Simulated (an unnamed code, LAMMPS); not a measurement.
# Molecular dynamics of glassy 73SiO2-12SrO-7K2O-7P2O5 (mol %) (130 atoms), part 2 of 3

How do the atoms of glassy 73SiO2-12SrO-7K2O-7P2O5 (mol %) (130 atoms) move, and what local order do they keep?

unnamed code; Kohn-Sham DFT, PBE, PAW (set soft_2), plane waves.

The cell: 30 Si, 5 Sr, 6 K, 6 P and 83 O. The quench rate of 50 K/ps is many orders above laboratory rates. The starting topology of bonds comes from the classical model. Sampling is at Γ alone, for a cell whose shortest periodic width is 12 Å.

So far. Step 3 (Single point at the start): The r.m.s. force component of 0.99 eV/Å sets the starting point.

### Step 4. Dynamics at 300 K

A Langevin thermostat couples each atom to a heat bath, at the price of damped dynamics. The time step is 1.0 fs.

File input.yaml:

```yaml
crystal:
  lattice:
    - [12.44197, 0.0, 0.0]
    - [0.0, 12.44197, 0.0]
    - [0.0, 0.0, 12.44197]
  atoms:
    [... the 130 atom lines of step 3 ...]
kpoints:
  mp_grid: { grid: [1, 1, 1] }
hamiltonian:
  xc: pbe
scf:
  occupations: { method: fermi_dirac, width: 0.025 }
output:
  forces: true
md:
  timestep: 1.0
  n_steps: 130
  ensemble: nvt_langevin
  temperature: 300
  initial_velocities: maxwell_boltzmann
  seed: 2847
```

On the command line:

```sh
$ dft run input.yaml --threads 4 --pin off --max-ram 8192MiB --backend cpu --events-out ev --progress --plain --runs-dir out
```

Numbers of over 12 decimals in the logs are rounded to 6 here.

Output:

```text
Warning: md: disabling space-group detection — thermal motion breaks the input geometry's symmetry, so no spatial operation reduces the k-mesh or symmetrises the density; time reversal is kept, so that k and −k are solved as one point where they differ and the mesh holds both, and exact exchange and, on two spinor components, a DFT+U term hold to it where the run has them: [...]
[...]
Crystal: 130 atoms, lattice volume = 1926.050 Å³
Basis set: ecut = 420 eV, 37561 PW (Γ), exchange–correlation on 180×180×180 points (8 copies of the dense FFT grid, shifted against one another)
Bands: 506, of which v1, the nominal top of the filled ones, is band 376 counted from 1 (375 counted from 0)
Symmetry: 1 space group operations
k-points: 1
[...]
SCF iter   1: F=—  HF=-97778.927210 eV  |F-HF|=—  |Δ(HF+E_count)|=         —  Δρ=2.39e-3  dr2=1.61e-1  ethr=1.77e-3  ⟨swp⟩=8.0  Hψ=2832  notcnv=0  defer=111
[...]
SCF iter   9: F=-97778.908386 eV  HF=-97778.908386 eV  |F-HF|=2.53e-8  |Δ(HF+E_count)|=   2.44e-7  Δρ=1.86e-6  dr2=7.12e-8  ethr=1.33e-11  ⟨swp⟩=3.0  Hψ=1789  notcnv=0
SCF 1 converged in 9 iterations: F = -97778.908386 eV  dr2 = 7.12e-8
[...]
md step     0: t =     0.00 fs  T =   297.7 K  F+E_penalty+E_count = -97778.90838628 eV  E_kin = 5.002362 eV  (9 SCF iters)
[... from here on, the SCF cycles and remarks between the steps are left out ...]
md step     1: t =     1.00 fs  T =   293.3 K  F+E_penalty+E_count = -97778.92280520 eV  E_kin = 4.929285 eV  (8 SCF iters)
md step     2: t =     2.00 fs  T =   297.2 K  F+E_penalty+E_count = -97778.98380027 eV  E_kin = 4.993262 eV  (8 SCF iters)
md step     3: t =     3.00 fs  T =   304.9 K  F+E_penalty+E_count = -97779.09994944 eV  E_kin = 5.122816 eV  (8 SCF iters)
md step     4: t =     4.00 fs  T =   312.5 K  F+E_penalty+E_count = -97779.26816429 eV  E_kin = 5.251881 eV  (8 SCF iters)
md step     5: t =     5.00 fs  T =   337.0 K  F+E_penalty+E_count = -97779.49171229 eV  E_kin = 5.662650 eV  (6 SCF iters)
md step     6: t =     6.00 fs  T =   350.9 K  F+E_penalty+E_count = -97779.75770449 eV  E_kin = 5.896032 eV  (6 SCF iters)
md step     7: t =     7.00 fs  T =   370.1 K  F+E_penalty+E_count = -97780.05734018 eV  E_kin = 6.219241 eV  (6 SCF iters)
md step     8: t =     8.00 fs  T =   382.9 K  F+E_penalty+E_count = -97780.37413280 eV  E_kin = 6.433654 eV  (6 SCF iters)
md step     9: t =     9.00 fs  T =   399.7 K  F+E_penalty+E_count = -97780.68386220 eV  E_kin = 6.716331 eV  (6 SCF iters)
md step    10: t =    10.00 fs  T =   406.8 K  F+E_penalty+E_count = -97780.96155094 eV  E_kin = 6.835295 eV  (8 SCF iters)
md step    11: t =    11.00 fs  T =   410.9 K  F+E_penalty+E_count = -97781.19472671 eV  E_kin = 6.905427 eV  (6 SCF iters)
md step    12: t =    12.00 fs  T =   418.6 K  F+E_penalty+E_count = -97781.38043482 eV  E_kin = 7.034803 eV  (6 SCF iters)
md step    13: t =    13.00 fs  T =   430.7 K  F+E_penalty+E_count = -97781.50101805 eV  E_kin = 7.236589 eV  (6 SCF iters)
md step    14: t =    14.00 fs  T =   428.5 K  F+E_penalty+E_count = -97781.55347676 eV  E_kin = 7.199751 eV  (6 SCF iters)
md step    15: t =    15.00 fs  T =   428.1 K  F+E_penalty+E_count = -97781.53852208 eV  E_kin = 7.193587 eV  (6 SCF iters)
md step    16: t =    16.00 fs  T =   414.9 K  F+E_penalty+E_count = -97781.45811760 eV  E_kin = 6.972014 eV  (6 SCF iters)
md step    17: t =    17.00 fs  T =   406.4 K  F+E_penalty+E_count = -97781.33716573 eV  E_kin = 6.829318 eV  (6 SCF iters)
md step    18: t =    18.00 fs  T =   402.8 K  F+E_penalty+E_count = -97781.18769295 eV  E_kin = 6.768904 eV  (6 SCF iters)
md step    19: t =    19.00 fs  T =   396.3 K  F+E_penalty+E_count = -97781.01194183 eV  E_kin = 6.659579 eV  (6 SCF iters)
md step    20: t =    20.00 fs  T =   376.3 K  F+E_penalty+E_count = -97780.82426499 eV  E_kin = 6.323575 eV  (8 SCF iters)
md step    21: t =    21.00 fs  T =   364.2 K  F+E_penalty+E_count = -97780.64262348 eV  E_kin = 6.120356 eV  (6 SCF iters)
md step    22: t =    22.00 fs  T =   353.4 K  F+E_penalty+E_count = -97780.47530893 eV  E_kin = 5.938396 eV  (6 SCF iters)
md step    23: t =    23.00 fs  T =   333.9 K  F+E_penalty+E_count = -97780.31497580 eV  E_kin = 5.611299 eV  (6 SCF iters)
[...]
md step   123: t =   123.00 fs  T =   356.8 K  F+E_penalty+E_count = -97781.10266428 eV  E_kin = 5.994855 eV  (6 SCF iters)
md step   124: t =   124.00 fs  T =   347.6 K  F+E_penalty+E_count = -97781.03423641 eV  E_kin = 5.840462 eV  (6 SCF iters)
md step   125: t =   125.00 fs  T =   347.1 K  F+E_penalty+E_count = -97780.97694507 eV  E_kin = 5.832186 eV  (6 SCF iters)
md step   126: t =   126.00 fs  T =   339.7 K  F+E_penalty+E_count = -97780.92530594 eV  E_kin = 5.708552 eV  (6 SCF iters)
md step   127: t =   127.00 fs  T =   333.9 K  F+E_penalty+E_count = -97780.89005878 eV  E_kin = 5.610468 eV  (6 SCF iters)
md step   128: t =   128.00 fs  T =   325.2 K  F+E_penalty+E_count = -97780.87717358 eV  E_kin = 5.464573 eV  (6 SCF iters)
md step   129: t =   129.00 fs  T =   334.0 K  F+E_penalty+E_count = -97780.88172666 eV  E_kin = 5.611639 eV  (6 SCF iters)
md step   130: t =   130.00 fs  T =   339.0 K  F+E_penalty+E_count = -97780.90491652 eV  E_kin = 5.696341 eV  (8 SCF iters)
SCF converged after 8 iterations
Free energy (F): -97780.904917 eV
[...]
Internal energy: -97780.904917 eV  (E = F + TS)
E sigma→0 (E₀):  -97780.904917 eV
Fermi energy:    5.682312 eV
[...]
--- Forces (eV/Å), atoms counted from 1 ---
  atom   1  Si     0.03865257     1.29854041    -2.93183400
  atom   2  Si     0.25124659    -0.29781000     0.15190627
  atom   3  Si     0.72947354     1.65660230    -0.79252374
  atom   4  Si    -0.49014208     1.73039402    -1.68926757
  atom   5  Si    -0.79705867     1.48277394     0.71567036
  atom   6  Si     1.13216925     0.31334087     0.80060006
  atom   7  Si     0.65016300     3.59650965    -1.21751431
  atom   8  Si    -0.10105586    -0.84545491     1.20795844
  atom   9  Si    -0.21241152     1.00813480    -0.64676487
  atom  10  Si     0.78778490    -0.41877922    -1.71451770
  atom  11  Si     0.62093276     0.61010374    -0.36148275
  atom  12  Si    -0.77381826    -0.16649326     0.93970445
  atom  13  Si    -0.02301656    -1.15355614    -1.10454493
  atom  14  Si     0.84416667     2.69598547     1.71193128
[...]
atom 129  O     -1.27560793     1.14669041    -0.16735143
  atom 130  O     -0.01639096    -0.39197125    -0.21340880
  max |Σ_I F_I| component: 4.67e-5 eV/Å
--- MD trajectory: 130 steps, t = 0.0 → 130.0 fs ---
  final state: T = 339.0 K   F+E_penalty+E_count = -97780.90491652 eV   E_kin = 5.696341 eV
```

It took 45 min on 4 threads of Arm Neoverse V1, shared host; peak memory 3.1 GiB; 2.9 h of CPU time.

The program notes that it switched symmetry off.

Rows from the run:

| time (fs) | T (K) | potential (meV/atom) |
| --- | --- | --- |
| 0.0 | 298 | 0.0 |
| 9.0 | 400 | -13.7 |
| 17.0 | 406 | -18.7 |
| 26.0 | 308 | -7.7 |
| 35.0 | 312 | -5.8 |
| 43.0 | 348 | -9.9 |
| 52.0 | 375 | -13.3 |
| 61.0 | 364 | -14.7 |
| 69.0 | 345 | -14.3 |
| 78.0 | 324 | -15.3 |
| 87.0 | 331 | -14.3 |
| 95.0 | 308 | -13.4 |
| 104.0 | 323 | -14.4 |
| 113.0 | 336 | -16.9 |
| 121.0 | 361 | -17.9 |
| 130.0 | 339 | -15.4 |

Mean square displacement from the first frame to the last: Si 0.024 Å², Sr 0.097 Å², K 0.14 Å², P 0.026 Å², O 0.064 Å².

Mean square displacement against time lag:

```csv
time lag (fs),K (Å²),O (Å²),P (Å²),Si (Å²),Sr (Å²)
1.0,1.7e-5,5.2e-5,3.5e-5,3.0e-5,1.3e-5
6.0,6.2e-4,0.00180,0.00119,0.00102,4.8e-4
9.0,0.00138,0.00384,0.00253,0.00217,0.00107
14.0,0.00330,0.00825,0.00530,0.00461,0.00254
19.0,0.00599,0.0131,0.00813,0.00713,0.00459
25.0,0.0102,0.0187,0.0110,0.00964,0.00771
27.0,0.0119,0.0205,0.0118,0.0103,0.00889
33.0,0.0175,0.0257,0.0139,0.0119,0.0128
38.0,0.0230,0.0297,0.0154,0.0129,0.0164
41.0,0.0266,0.0319,0.0162,0.0135,0.0186
46.0,0.0332,0.0353,0.0177,0.0144,0.0225
51.0,0.0404,0.0380,0.0194,0.0155,0.0265
57.0,0.0500,0.0409,0.0217,0.0170,0.0314
59.0,0.0533,0.0418,0.0226,0.0176,0.0330
65.0,0.0637,0.0447,0.0258,0.0196,0.0381
```

Over the second half of 130 fs the temperature averages 334 K with swings of 15 K r.m.s. From first frame to last K has the largest mean square displacement, 0.14 Å² at the end; the farthest move is 0.67 Å. The run spans 0.13 ps, too short for its means to be equilibrium values.

### Step 5. Local order late in the run

The g(r) is a mean over the second half; what follows it is taken at the last frame.

Bonds before and after, by the cutoffs listed below:

```csv
pair,bonds before,bonds after,mean before (Å),mean after (Å),spread before (Å),spread after (Å)
O-Si,120,120,1.617,1.642,0.035,0.041
O-K,49,53,3.076,3.091,0.284,0.285
O-P,24,24,1.526,1.568,0.027,0.061
```

Density 2.61 g/cm³, 14.82 Å³ an atom.

Mean of 15 frames. g(r), total and by pair (bins of 0.2 Å):

| r (Å) | total | O-O | O-Si | O-K | O-P | O-Sr | Si-Si |
| --- | --- | --- | --- | --- | --- | --- | --- |
| 1.40 | 0.16 | 0.00 | 0.00 | 0.00 | 2.75 | 0.00 | 0.00 |
| 1.60 | 4.45 | 0.00 | 12.64 | 0.00 | 12.27 | 0.00 | 0.00 |
| 1.80 | 0.33 | 0.00 | 1.08 | 0.00 | 0.14 | 0.00 | 0.00 |
| 2.00 | 0.00 | 0.00 | 0.00 | 0.00 | 0.00 | 0.00 | 0.00 |
| 2.20 | 0.03 | 0.01 | 0.00 | 0.02 | 0.00 | 0.56 | 0.00 |
| 2.40 | 0.40 | 0.59 | 0.00 | 0.30 | 0.00 | 2.83 | 0.00 |
| 2.60 | 1.99 | 4.28 | 0.04 | 1.21 | 0.00 | 3.12 | 0.00 |
| 2.80 | 1.17 | 2.35 | 0.03 | 1.74 | 0.22 | 0.87 | 0.65 |
| 3.00 | 0.75 | 0.58 | 0.16 | 2.19 | 0.43 | 0.66 | 3.73 |
| 3.20 | 0.77 | 0.48 | 0.41 | 1.58 | 0.28 | 0.22 | 4.00 |
| 3.40 | 0.76 | 0.64 | 1.02 | 1.17 | 0.93 | 0.32 | 0.32 |
| 3.60 | 0.90 | 0.67 | 1.29 | 0.73 | 1.06 | 0.44 | 0.00 |
| 3.80 | 1.07 | 0.74 | 1.48 | 1.01 | 1.51 | 0.70 | 0.22 |
| 4.00 | 1.23 | 0.74 | 1.94 | 0.59 | 1.77 | 1.23 | 0.72 |
| 4.20 | 1.29 | 0.86 | 2.01 | 0.71 | 1.58 | 0.91 | 0.58 |
| 4.40 | 0.96 | 0.89 | 1.05 | 1.01 | 0.72 | 1.17 | 1.15 |
| 4.60 | 0.89 | 1.01 | 0.61 | 1.22 | 1.08 | 1.04 | 1.24 |
| 4.80 | 1.06 | 1.36 | 0.64 | 1.35 | 1.02 | 1.12 | 1.07 |
| 5.00 | 1.16 | 1.48 | 0.76 | 0.98 | 0.78 | 1.44 | 1.28 |
| 5.20 | 1.06 | 1.31 | 0.66 | 1.20 | 0.85 | 1.02 | 1.66 |
| 5.40 | 0.95 | 1.00 | 0.85 | 1.33 | 0.83 | 0.98 | 1.09 |
| 5.60 | 0.93 | 0.82 | 0.94 | 1.25 | 0.90 | 1.22 | 1.17 |
| 5.80 | 0.88 | 0.74 | 1.04 | 0.97 | 0.95 | 0.77 | 0.91 |
| 6.00 | 0.92 | 0.83 | 1.19 | 0.70 | 0.63 | 0.65 | 0.87 |

Bonds by pair of elements; cutoffs follow the first minimum of g(r), held within bounds set by covalent radii, and pairs that aren't listed don't count as bonded:

```
pair A-B  cutoff (Å)  bonds  mean length (Å)  spread (Å)  shortest (Å)  B about A  A about B
    O-Si        2.12    120             1.64       0.041          1.55       1.45          4
     O-K        3.58     53             3.09       0.285          2.50      0.639       8.83
     O-P        2.08     24             1.57       0.061          1.48      0.289          4
    O-Sr        3.05     29             2.59        0.21          2.21      0.349        5.8
```

The cutoff for O-Sr falls short of the minimum of g(r), so counts run low and odd coordinations can be artefacts.

How many atoms have how many bonded neighbours:

```
element  mean   2   3   4  5  6  7  9  10
      K  8.83   0   0   0  0  0  2  1   3
      O  2.72  31  44   8  0  0  0  0   0
      P     4   0   0   6  0  0  0  0   0
     Si     4   0   0  30  0  0  0  0   0
     Sr   5.8   0   0   1  1  1  2  0   0
```

Bond angles (no mean is given where the spread exceeds 20°):

```csv
angle,count,mean (°),spread (°)
O-Si-O,180,109,5.8
O-Sr-O,73,-,-
K-O-Si,71,103,17.3
Si-O-Si,49,145,14.9
```

Oxygen atoms by the number of network formers (Si, P, Ge, B, Al, As, Ga) bound to them:

```csv
network formers bound to O,O atoms,per cent
0,0,0
1,22,26.5
2,61,73.5
```

Network units: each former by its oxygen neighbours and how many of them bridge to another former:

| former | O neighbours | bridging O | atoms |
| --- | --- | --- | --- |
| Si | 4 | 2 | 1 |
| Si | 4 | 3 | 9 |
| Si | 4 | 4 | 20 |
| P | 4 | 2 | 5 |
| P | 4 | 3 | 1 |

Bond length by coordination (bonds to H left out):

```csv
element,coordination,atoms,mean bond length (Å)
K,7,2,3.09
K,9,1,3.14
K,10,3,3.08
O,2,31,1.70
O,3,44,2.2
O,4,8,2.44
Sr,4,1,2.52
Sr,5,1,2.47
Sr,6,1,2.65
Sr,7,2,2.63
```

Rings of the network by King's shortest-path rule, up to 12 atoms, one path for each pair of neighbours; H, halogens, alkali and alkaline-earth atoms are left out, and the last column divides by all other atoms, bonded or not:

```csv
ring size (atoms),rings,per network atom
8,3,0.025
10,10,0.084
12,9,0.076
```

For some of the pairs, g(r) has its first main peak near 2.7 Å (O-O), 1.6 Å (O-Si), 2.9 Å (O-K), 1.6 Å (O-P), 2.5 Å (O-Sr) and 3.1 Å (Si-Si). The O-Si-O angle averages 109° with a spread of 6°. 74 % of the oxygens bridge two formers (Si and P) and 26 % are non-bridging. The commonest Si unit has 4 oxygens, 4 of them shared with other formers (20 of 30 atoms). Rings of 10 atoms are the most common (45 % of those counted); sizes run from 8 to 12, where the search stops.

(Part 2 of 3 ends here.)

[Logs are printed without paths, hosts, clocks, repeated set-up lines and the standing remarks that a program may print on its own settings, such as how far it seeks lower states.]

[Hosts, paths, dates, database ids (printed as entryN), source tags and the programs' standing remarks are cut or masked in the printed files.]
